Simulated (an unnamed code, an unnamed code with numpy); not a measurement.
# Carriers in ZnSe, part 2 of 2

How do electrons and holes move in ZnSe? Find the band edges, their curvature and the transport coefficients against doping.

unnamed code; DFT r2SCAN, scalar-relativistic, plane waves, PAW; PAW set soft_1.

So far, gap on the ground-state mesh (eV): 1.86 in steps 2, 3 and 4. The relaxed cell has a = 5.666 Å (conventional setting).

## 5. Bands over the whole zone

Transport needs the bands over the whole zone. They are solved at fixed density on 18×18×18 points, with empty bands.

Input file input.yaml:

```yaml
crystal:
  lattice:
    - [0.0, 2.833060675, 2.833060675]
    - [2.833060675, 0.0, 2.833060675]
    - [2.833060675, 2.833060675, 0.0]
  atoms:
    - { symbol: Se, position: [0.0, 0.0, 0.0] }
    - { symbol: Zn, position: [0.25, 0.25, 0.25] }
kpoints:
  mp_grid: { grid: [8, 8, 8] }
  band_path:
    path:
      - [[0.0, 0.0, 0.0], [-0.5, -0.5, 0.0], [-0.375, -0.375, 0.25]]
      - [[-0.375, 0.0, 0.375], [0.0, 0.0, 0.0], [0.0, 0.0, 0.5], [-0.5, -0.25, 0.25], [-0.5, -0.5, 0.0]]
    npoints: 8
hamiltonian:
  xc: r2scan
  pseudopotentials: { kind: paw, paw: { folder: soft_1 } }
scf:
  occupations: { method: gaussian, width: 0.01 }
  n_extra_bands: 8
output:
  eigenvalues: true
  boltztrap: { nscf_kmesh: [18, 18, 18] }
checkpoint:
  read: start.run
  write: ck
  compress: false
  write_wavefunctions: false
  write_every: 100000
```

Run with:

```console
dft run input.yaml --threads 4 --pin off --max-ram 16384MiB --backend cpu --events-out ev --progress --plain --runs-dir out
```

Numbers of over 12 decimals in the logs are rounded to 6 here.

Output:

```text
[...]
Crystal: 2 atoms, lattice volume = 45.478 Å³
Basis set: ecut = 500 eV, 1139 PW (Γ), exchange–correlation on 120×120×120 points (64 copies of the dense FFT grid, shifted against one another)
Bands: 22, of which v1, the nominal top of the filled ones, is band 14 counted from 1 (13 counted from 0)
Symmetry: 24 space group operations
[...]
k-points: 29 of 512 (time reversal used)
[...]
SCF iter   2: F=-8805.515440 eV  HF=-8805.515440 eV  |F-HF|=1.09e-11  |Δ(HF+E_count)|=   2.10e-8  Δρ=2.56e-7  dr2=3.07e-11  dr2_τ=3.93e-12  ethr=1.00e-12  ⟨swp⟩=5.8  Hψ=2323  notcnv=0
SCF 1 converged in 2 iterations: F = -8805.515440 eV  dr2 = 3.07e-11
[...]
NSCF: frozen V_eff on 50 k-points
[...]
SCF converged after 2 iterations
Free energy (F): -8805.515440 eV
[...]
Internal energy: -8805.515440 eV  (E = F + TS)
E sigma→0 (E₀):  -8805.515440 eV
Fermi energy:    7.167722 eV
[...]
--- Band table (eV; the first three rows and the last of 29) ---
  k-point 0: bands = [... 10 lower, -0.0602, 6.2366, 6.2366, 6.2366, 8.0988, 12.5571, 12.5571, 12.5571, ... 4 higher]
  k-point 1: bands = [... 10 lower, -0.0616, 4.9842, 6.0831, 6.0831, 9.0196, 12.4852, 12.8181, 12.8181, ... 4 higher]
  k-point 2: bands = [... 10 lower, -0.0600, 3.2011, 5.7527, 5.7527, 9.5062, 13.1971, 13.1971, 13.3206, ... 4 higher]
  k-point 28: bands = [... 10 lower, 0.2442, 1.5211, 3.4140, 3.5287, 12.0700, 12.3059, 13.8297, 14.4539, ... 4 higher]
```

Wall time 7.6 s (4 threads of Arm Neoverse V2, shared host); peak memory 0.45 GiB; 29 s of CPU time.

The electronic bands at the labelled points (eV, zero at the Fermi level of the run; v1 is the highest filled band, c1 the lowest empty one):

| point | v3 | v2 | v1 | c1 | c2 | c3 | c4 |
| --- | --- | --- | --- | --- | --- | --- | --- |
| Γ | -0.93 | -0.93 | -0.93 | 0.93 | 5.39 | 5.39 | 5.39 |
| halfway | -3.77 | -2.20 | -2.20 | 3.44 | 3.56 | 7.70 | 7.70 |
| X | -5.73 | -3.17 | -3.17 | 2.41 | 2.94 | 10.55 | 11.14 |
| halfway | -5.71 | -3.55 | -3.06 | 2.69 | 3.54 | 9.72 | 10.30 |
| U | -5.68 | -4.08 | -2.76 | 3.06 | 5.12 | 8.71 | 8.97 |
| jump to K | -5.68 | -4.08 | -2.76 | 3.06 | 5.12 | 8.71 | 8.97 |
| halfway | -4.26 | -2.69 | -1.44 | 3.40 | 5.52 | 6.20 | 6.29 |
| Γ | -0.93 | -0.93 | -0.93 | 0.93 | 5.39 | 5.39 | 5.39 |
| halfway | -3.97 | -1.42 | -1.42 | 2.34 | 6.03 | 6.03 | 6.15 |
| L | -6.24 | -1.82 | -1.82 | 2.12 | 5.94 | 5.94 | 8.13 |
| halfway | -5.88 | -3.36 | -2.42 | 3.80 | 5.03 | 7.03 | 8.31 |
| W | -5.65 | -3.75 | -3.64 | 4.90 | 5.14 | 6.66 | 7.29 |
| halfway | -5.69 | -3.47 | -3.42 | 3.31 | 3.80 | 8.95 | 9.01 |
| X | -5.73 | -3.17 | -3.17 | 2.41 | 2.94 | 10.55 | 11.14 |

The electronic bands as a text plot (rows in eV, shown from -6.2 to 5.4 only):

```
    5.1 |++               +      ++++++++++          +++++++
    4.7 |  ++            +                              +++++
    4.2 |    +                                         +    +
    3.7 |     ++++     ++   ++++                      +      +
    3.2 |    ++++++++ +   ++    +                    +       ++++
    2.7 |         +  +++++       ++                 +         ++
    2.2 |  ++      +++             ++      +++++++++            +
    1.8 |                                ++
    1.3 | +                          +  +
    0.8 |+                            ++
    0.3 |
   -0.2 |
   -0.7 |
   -1.2 |****                    ***********
   -1.6 |    *                ***  ***      ********
   -2.1 |  ** **            **   **      **       ****
   -2.6 |       **        **    *  **               * **
   -3.1 |    *    ********    **           *         *  *     ***
   -3.6 |     **       **        **                   ** ******
   -4.1 |                *****  *           *           **
   -4.5 |       **                           **
   -5.0 |         *           **
   -5.5 |          ***********                 *       **********
   -6.0 |                                       *******
         Γ           X  U|K            Γ         L        W     X
```

The path shows a direct gap of 1.86 eV (valence top at Γ, conduction bottom at Γ).

## 6. Curvature at the band edges

Central differences along 13 directions give the curvature at each extremum. Two step lengths are used, which the caption names.

input.yaml, the sections that differ from step 5:

```yaml
kpoints:
  mp_grid: { grid: [8, 8, 8] }
output:
  eigenvalues: true
  eigenstates:
    kpoints:
      - [0.0, 0.0, 0.0]
      - [0.0, 0.003607165, 0.003607165]
      - [0.003607165, 0.0, 0.003607165]
      - [0.003607165, 0.003607165, 0.0]
      - [0.002550651, 0.002550651, 0.005101302]
      - [-0.002550651, 0.002550651, 0.0]
      - [0.002550651, 0.005101302, 0.002550651]
      - [-0.002550651, 0.0, 0.002550651]
      [... 98 more points cut here ...]
# crystal, hamiltonian, scf, checkpoint: as in step 5
```

Output:

```text
[...]
Crystal: 2 atoms, lattice volume = 45.478 Å³
Basis set: ecut = 500 eV, 1139 PW (Γ), exchange–correlation on 120×120×120 points (64 copies of the dense FFT grid, shifted against one another)
Bands: 22, of which v1, the nominal top of the filled ones, is band 14 counted from 1 (13 counted from 0)
Symmetry: 24 space group operations
[...]
k-points: 29 of 512 (time reversal used)
[...]
SCF iter   2: F=-8805.515440 eV  HF=-8805.515440 eV  |F-HF|=1.09e-11  |Δ(HF+E_count)|=   2.10e-8  Δρ=2.56e-7  dr2=3.07e-11  dr2_τ=3.93e-12  ethr=1.00e-12  ⟨swp⟩=5.8  Hψ=2323  notcnv=0
SCF 1 converged in 2 iterations: F = -8805.515440 eV  dr2 = 3.07e-11
[...]
SCF converged after 2 iterations
Free energy (F): -8805.515440 eV
[...]
Internal energy: -8805.515440 eV  (E = F + TS)
E sigma→0 (E₀):  -8805.515440 eV
Fermi energy:    7.167722 eV
[...]
--- Band table (eV; the first three rows and the last of 29) ---
  k-point 0: bands = [... 10 lower, -0.0602, 6.2366, 6.2366, 6.2366, 8.0988, 12.5571, 12.5571, 12.5571, ... 4 higher]
  k-point 1: bands = [... 10 lower, -0.0616, 4.9842, 6.0831, 6.0831, 9.0196, 12.4852, 12.8181, 12.8181, ... 4 higher]
  k-point 2: bands = [... 10 lower, -0.0600, 3.2011, 5.7527, 5.7527, 9.5062, 13.1971, 13.1971, 13.3206, ... 4 higher]
  k-point 28: bands = [... 10 lower, 0.2442, 1.5211, 3.4140, 3.5287, 12.0700, 12.3059, 13.8297, 14.4539, ... 4 higher]
```

Elapsed: 4.4 s, on 4 threads; peak memory 0.42 GiB; 16 s of CPU time.

This step gave:

- gap: 1.862 eV
- least direct gap at the extrema: 1.862 eV

Principal masses from central differences at 0.008 and 0.03 1/Å; none where several bands meet, where no mass tensor could be fitted or where the gap at the point is too small for a parabola. Band extrema:

| band | point | k1 | k2 | k3 | valleys in the zone | degeneracy | E - E_VBM (eV) | direct gap there (eV) | m1 (m_e) | m2 (m_e) | m3 (m_e) | DOS mass of one valley (m_e) | conductivity mass (m_e) | non-parabolicity (1/eV) |
| --- | --- | --- | --- | --- | --- | --- | --- | --- | --- | --- | --- | --- | --- | --- |
| conduction | Γ | 0 | 0 | 0 | 1 | 1 | 1.862 | 1.862 | 0.124 | 0.124 | 0.124 | 0.124 | 0.124 | - |
| valence | Γ | 0 | 0 | 0 | 1 | 3 | 0 | 1.862 | - | - | - | - | - | - |

Cartesian directions of the cell. Directional masses, by row:

| band | point | branch from the edge | offset from the edge (eV) | m along 100 (m_e) | m along 010 (m_e) | m along 001 (m_e) | m along 110 (m_e) | m along 101 (m_e) | m along 011 (m_e) | m along 111 (m_e) |
| --- | --- | --- | --- | --- | --- | --- | --- | --- | --- | --- |
| conduction | Γ | 1 | 0 | 0.124 | 0.124 | 0.124 | 0.124 | 0.124 | 0.124 | 0.124 |
| valence | Γ | 1 | 0 | 0.599 | 0.599 | 0.599 | 3.18 | 3.18 | 3.18 | 1.31 |
| valence | Γ | 2 | 0 | 0.599 | 0.599 | 0.599 | 0.599 | 0.599 | 0.599 | 1.31 |
| valence | Γ | 3 | 0 | 0.132 | 0.132 | 0.132 | 0.112 | 0.112 | 0.112 | 0.107 |

The band alignment (eV, zero at the valence-band maximum):

|  | energy (eV) |
| --- | --- |
| conduction Γ | 1.86 |
| valence Γ | 0.00 |
| valence Γ | 0.00 |
| valence Γ | 0.00 |

The refined gap is 1.862 eV, within a few meV of the value on the ground-state mesh. The valence top is threefold here, which spin–orbit coupling would split.

## 7. Boltzmann transport at constant relaxation time

Boltzmann transport with one relaxation time: doping only moves the chemical potential, and τ drops out of the Seebeck and Hall coefficients.

This step: DFT r2SCAN, scalar-relativistic, plane waves, PAW; PAW set soft_1 (unnamed code with numpy post-processing).

This step gave:

* hole density-of-states mass at 300 K: 1.83 m_e, all valleys
* electron density-of-states mass at 300 K: 0.13 m_e, all valleys; rough where light
* gap used: 1.862 eV

Rigid bands, constant relaxation time; rows that the mesh does not resolve are left out; x, y and z agree. Transport, by row, the first 40 of 44 rows:

| T (K) | doping (cm^-3, + holes) | mu - E_VBM (eV) | S x (uV/K) | sigma/tau x (1/(Ω m s)) | kappa_e/tau x (W/(m K s)) | S² sigma/tau x (W/(m K² s)) | R_H, B along z (cm³/C) | Lorenz number (1e-8 V²/K²) | conductivity mass (m_e) | minority/majority carriers | mean S with tau ~ 1/DOS (uV/K) |
| --- | --- | --- | --- | --- | --- | --- | --- | --- | --- | --- | --- |
| 300 | -1.00e21 | 3.128 | -29.8 | 6.93e19 | 5.34e14 | 6.16e10 | -0.00508 | 2.57 | 0.406 | 1.70e-54 | 22.7 |
| 300 | -3.00e20 | 2.683 | -12.4 | 2.97e19 | 2.15e14 | 4.56e9 | -0.0199 | 2.42 | 0.285 | 1.80e-46 | 4.3 |
| 300 | -1.00e20 | 2.34 | -22.9 | 1.35e19 | 9.82e13 | 7.09e9 | -0.0621 | 2.42 | 0.209 | 3.10e-40 | -5.7 |
| 300 | -3.00e19 | 2.104 | -42.8 | 5.12e18 | 3.63e13 | 9.36e9 | -0.208 | 2.36 | 0.165 | 9.30e-36 | -23.2 |
| 300 | -1.00e18 | 1.866 | -234 | 2.08e17 | 1.19e12 | 1.14e10 | -6.28 | 1.91 | 0.136 | 2.80e-30 | -179.6 |
| 300 | -1.00e17 | 1.799 | -426 | 2.09e16 | 1.16e11 | 3.80e9 | -62.8 | 1.85 | 0.135 | 3.70e-28 | -367.5 |
| 300 | 1.00e17 | 0.1663 | 788.6 | 4.25e15 | 2.34e10 | 2.64e9 | 69 | 1.84 | 0.664 | 3.80e-28 | 732.6 |
| 300 | 1.00e18 | 0.1067 | 590.3 | 4.25e16 | 2.34e11 | 1.48e10 | 6.89 | 1.84 | 0.664 | 3.80e-30 | 534.5 |
| 300 | 3.00e18 | 0.078 | 495.8 | 1.28e17 | 7.04e11 | 3.13e10 | 2.29 | 1.84 | 0.663 | 4.10e-31 | 440.5 |
| 300 | 1.00e19 | 0.046 | 392.8 | 4.26e17 | 2.35e12 | 6.57e10 | 0.684 | 1.84 | 0.661 | 3.60e-32 | 339 |
| 300 | 3.00e19 | 0.015 | 300.1 | 1.29e18 | 7.08e12 | 1.16e11 | 0.225 | 1.84 | 0.657 | 3.60e-33 | 250.3 |
| 300 | 1.00e20 | -0.0246 | 201.7 | 4.35e18 | 2.41e13 | 1.77e11 | 0.0646 | 1.85 | 0.647 | 2.40e-34 | 163.1 |
| 300 | 3.00e20 | -0.0759 | 118.6 | 1.32e19 | 7.87e13 | 1.86e11 | 0.0203 | 1.99 | 0.64 | 1.10e-35 | 91.8 |
| 300 | 1.00e21 | -0.1798 | 56.6 | 4.16e19 | 2.89e14 | 1.33e11 | 0.00577 | 2.31 | 0.677 | 5.80e-38 | 34.7 |
| 600 | -3.00e20 | 2.676 | -26.1 | 2.94e19 | 4.26e14 | 2.00e10 | -0.0201 | 2.42 | 0.288 | 2.10e-23 | 5.1 |
| 600 | -1.00e20 | 2.332 | -44 | 1.33e19 | 1.88e14 | 2.58e10 | -0.0624 | 2.35 | 0.211 | 4.90e-20 | -15.1 |
| 600 | -3.00e19 | 2.092 | -83.9 | 4.98e18 | 6.52e13 | 3.50e10 | -0.209 | 2.18 | 0.17 | 1.70e-17 | -44.2 |
| 600 | -1.00e19 | 1.962 | -145.5 | 1.83e18 | 2.20e13 | 3.88e10 | -0.628 | 2 | 0.154 | 6.30e-16 | -90 |
| 600 | -3.00e18 | 1.869 | -233.7 | 5.74e17 | 6.50e12 | 3.14e10 | -2.1 | 1.89 | 0.147 | 1.30e-14 | -174.7 |
| 600 | -1.00e18 | 1.802 | -323.4 | 1.94e17 | 2.15e12 | 2.03e10 | -6.29 | 1.84 | 0.145 | 1.40e-13 | -262.4 |
| 600 | -1.00e17 | 1.679 | -519.4 | 1.95e16 | 2.14e11 | 5.27e9 | -62.9 | 1.82 | 0.144 | 1.50e-11 | -457.3 |
| 600 | 1.00e17 | 0.3906 | 871 | 4.28e15 | 4.52e10 | 3.25e9 | 61.9 | 1.76 | 0.658 | 1.50e-11 | 826.4 |
| 600 | 1.00e18 | 0.2715 | 672.6 | 4.28e16 | 4.52e11 | 1.94e10 | 6.19 | 1.76 | 0.658 | 1.50e-13 | 628 |
| 600 | 3.00e18 | 0.2145 | 578 | 1.28e17 | 1.36e12 | 4.29e10 | 2.06 | 1.76 | 0.658 | 1.70e-14 | 533.5 |
| 600 | 1.00e19 | 0.1517 | 474.4 | 4.28e17 | 4.53e12 | 9.64e10 | 0.618 | 1.76 | 0.658 | 1.50e-15 | 430.2 |
| 600 | 3.00e19 | 0.0931 | 380.3 | 1.28e18 | 1.37e13 | 1.86e11 | 0.205 | 1.77 | 0.658 | 1.60e-16 | 336.8 |
| 600 | 1.00e20 | 0.0248 | 278.4 | 4.28e18 | 4.63e13 | 3.32e11 | 0.0609 | 1.8 | 0.658 | 1.30e-17 | 237.1 |
| 600 | 3.00e20 | -0.0491 | 189.4 | 1.28e19 | 1.45e14 | 4.58e11 | 0.0198 | 1.89 | 0.662 | 1.00e-18 | 151.5 |
| 600 | 1.00e21 | -0.1679 | 106.9 | 4.10e19 | 5.20e14 | 4.68e11 | 0.00566 | 2.11 | 0.687 | 3.10e-20 | 73.3 |
| 900 | -3.00e20 | 2.664 | -41.3 | 2.90e19 | 6.47e14 | 4.94e10 | -0.0202 | 2.48 | 0.292 | 1.50e-15 | 5.1 |
| 900 | -1.00e20 | 2.319 | -66.1 | 1.30e19 | 2.67e14 | 5.69e10 | -0.0628 | 2.27 | 0.216 | 3.80e-13 | -25.2 |
| 900 | -3.00e19 | 2.072 | -120.1 | 4.77e18 | 8.87e13 | 6.88e10 | -0.211 | 2.07 | 0.177 | 3.00e-11 | -69.1 |
| 900 | -1.00e19 | 1.927 | -192.7 | 1.73e18 | 2.99e13 | 6.42e10 | -0.633 | 1.92 | 0.163 | 5.90e-10 | -132 |
| 900 | -3.00e18 | 1.81 | -287.1 | 5.37e17 | 8.93e12 | 4.43e10 | -2.11 | 1.85 | 0.157 | 8.90e-9 | -223.2 |
| 900 | -1.00e18 | 1.717 | -378.9 | 1.81e17 | 2.97e12 | 2.60e10 | -6.34 | 1.82 | 0.156 | 8.80e-8 | -314 |
| 900 | -1.00e17 | 1.535 | -576 | 1.82e16 | 2.97e11 | 6.03e9 | -63.4 | 1.81 | 0.155 | 9.20e-6 | -510.6 |
| 900 | 1.00e17 | 0.6357 | 921.6 | 4.18e15 | 6.84e10 | 3.55e9 | 58.9 | 1.82 | 0.675 | 9.20e-6 | 870.2 |
| 900 | 1.00e18 | 0.4571 | 723.3 | 4.18e16 | 6.75e11 | 2.18e10 | 5.89 | 1.8 | 0.675 | 9.20e-8 | 677.2 |
| 900 | 3.00e18 | 0.3718 | 628.7 | 1.25e17 | 2.02e12 | 4.95e10 | 1.96 | 1.8 | 0.675 | 1.00e-8 | 582.6 |
| 900 | 1.00e19 | 0.2779 | 525.1 | 4.18e17 | 6.76e12 | 1.15e11 | 0.589 | 1.8 | 0.675 | 9.10e-10 | 479.1 |

Mean of the diagonal. Table of Seebeck coefficient by p-type doping:

| p-type doping (cm^-3) | 300 K (μV/K) | 600 K (μV/K) | 900 K (μV/K) |
| --- | --- | --- | --- |
| 1.0e17 | 789 | 871 | 922 |
| 1.0e18 | 590 | 673 | 723 |
| 3.0e18 | 496 | 578 | 629 |
| 1.0e19 | 393 | 474 | 525 |
| 3.0e19 | 300 | 380 | 431 |
| 1.0e20 | 202 | 278 | 328 |
| 3.0e20 | 119 | 189 | 237 |
| 1.0e21 | 56.6 | 107 | 147 |

Table of density of states by energy, zero at the valence-band maximum; read off at these points:

| energy (eV) | density of states (states/eV/cell) |
| --- | --- |
| -1.50 | 1.76 |
| -1.40 | 1.74 |
| -1.32 | 1.82 |
| -1.30 | 1.71 |
| -1.20 | 1.67 |
| -1.10 | 1.75 |
| -1.00 | 1.70 |
| -0.90 | 1.72 |
| -0.80 | 1.26 |
| -0.70 | 1.01 |
| -0.60 | 0.894 |
| -0.50 | 0.722 |
| -0.40 | 0.621 |
| -0.30 | 0.514 |
| -0.20 | 0.409 |
| -0.10 | 0.271 |
| 0.00 | 0.023 |
| 0.10 | 0 |
| 0.20 | 0 |
| 0.30 | 0 |
| 0.40 | 0 |
| 0.50 | 0 |
| 0.60 | 0 |
| 0.70 | 0 |
| 0.80 | 0 |
| 0.90 | 0 |
| 1.00 | 0 |
| 1.10 | 0 |
| 1.20 | 0 |
| 1.30 | 0 |
| 1.40 | 0 |
| 1.50 | 0 |
| 1.60 | 0 |
| 1.70 | 0 |
| 1.80 | 0 |
| 1.90 | 0.00300 |
| 2.00 | 0.004 |
| 2.10 | 0.013 |
| 2.20 | 0.01 |
| 2.30 | 0.0190 |
| 2.40 | 0.0140 |
| 2.50 | 0.024 |
| 2.60 | 0.035 |
| 2.70 | 0.036 |
| 2.80 | 0.0400 |
| 2.90 | 0.0620 |
| 3.00 | 0.065 |
| 3.10 | 0.178 |
| 3.20 | 0.287 |
| 3.30 | 0.394 |

Settings: bands on 18×18×18 points, 1247 star functions (5 a point), sums on 108×108×108; no shift of the gap.

The thermal density-of-states mass of electrons, 0.13 mₑ, agrees with 0.12 mₑ from the curvature and the valley count.

## 8. Summary of results

```yaml
gap: 1.862 eV, direct
valence_band_maximum: Γ
conduction_band_minimum: Γ
electron_masses_m: 0.124, 0.124, 0.124
hole_masses_along_100_from_the_top_branch_down_m: 0.599, 0.599, 0.132
hole_masses_along_111_from_the_top_branch_down_m: 1.31, 1.31, 0.107
seebeck_coefficient_at_300_k_p_type_1e19_cm_minus3_x_y_z: 393, 393, 393 µV/K
```

**Reading.** ZnSe has a direct gap of 1.86 eV at this level, from Γ to Γ, with conductivity masses of 0.12 mₑ (from the curvature) for electrons and 0.66 mₑ (thermal average) for holes. The conduction valley is nearly isotropic. The valence top is 3-fold degenerate, so holes have several branches whose masses depend on direction. Spin–orbit coupling, left out here, would split a branch off, which lowers the hole density of states and the p-type Seebeck coefficient. At 1e20 cm⁻³ and 300 K the power factor over τ is larger for holes, by a factor of 25; equal relaxation times are assumed, which favours heavy bands. In a two-band k·p picture mₑ/m* = 1 + E_P/E_g, which gives a Kane energy of 13 eV: the mass scales with the gap, so a level that opens the gap makes the electrons heavier. Between 1e17 and 1e18 cm⁻³ the Seebeck coefficient of holes falls by 198 µV/K, the (k/e) ln 10 = 198 µV/K a decade of a non-degenerate gas. Semilocal functionals usually give gaps that are too small, and light masses that are too light along with them. Spin–orbit coupling is left out, which can shift and split bands of the heavier elements. The PAW files were made for PBE, whichever functional acts on the valence electrons.

[Launcher and loader lines and one remark on files are left out of these logs.]

[Logs are printed without paths, hosts, clocks, repeated set-up lines and the standing remarks that a program may print on its own settings, such as how far it seeks lower states.]

[Hosts, paths, dates, database ids (printed as entryN), source tags and the programs' standing remarks are cut or masked in the printed files.]
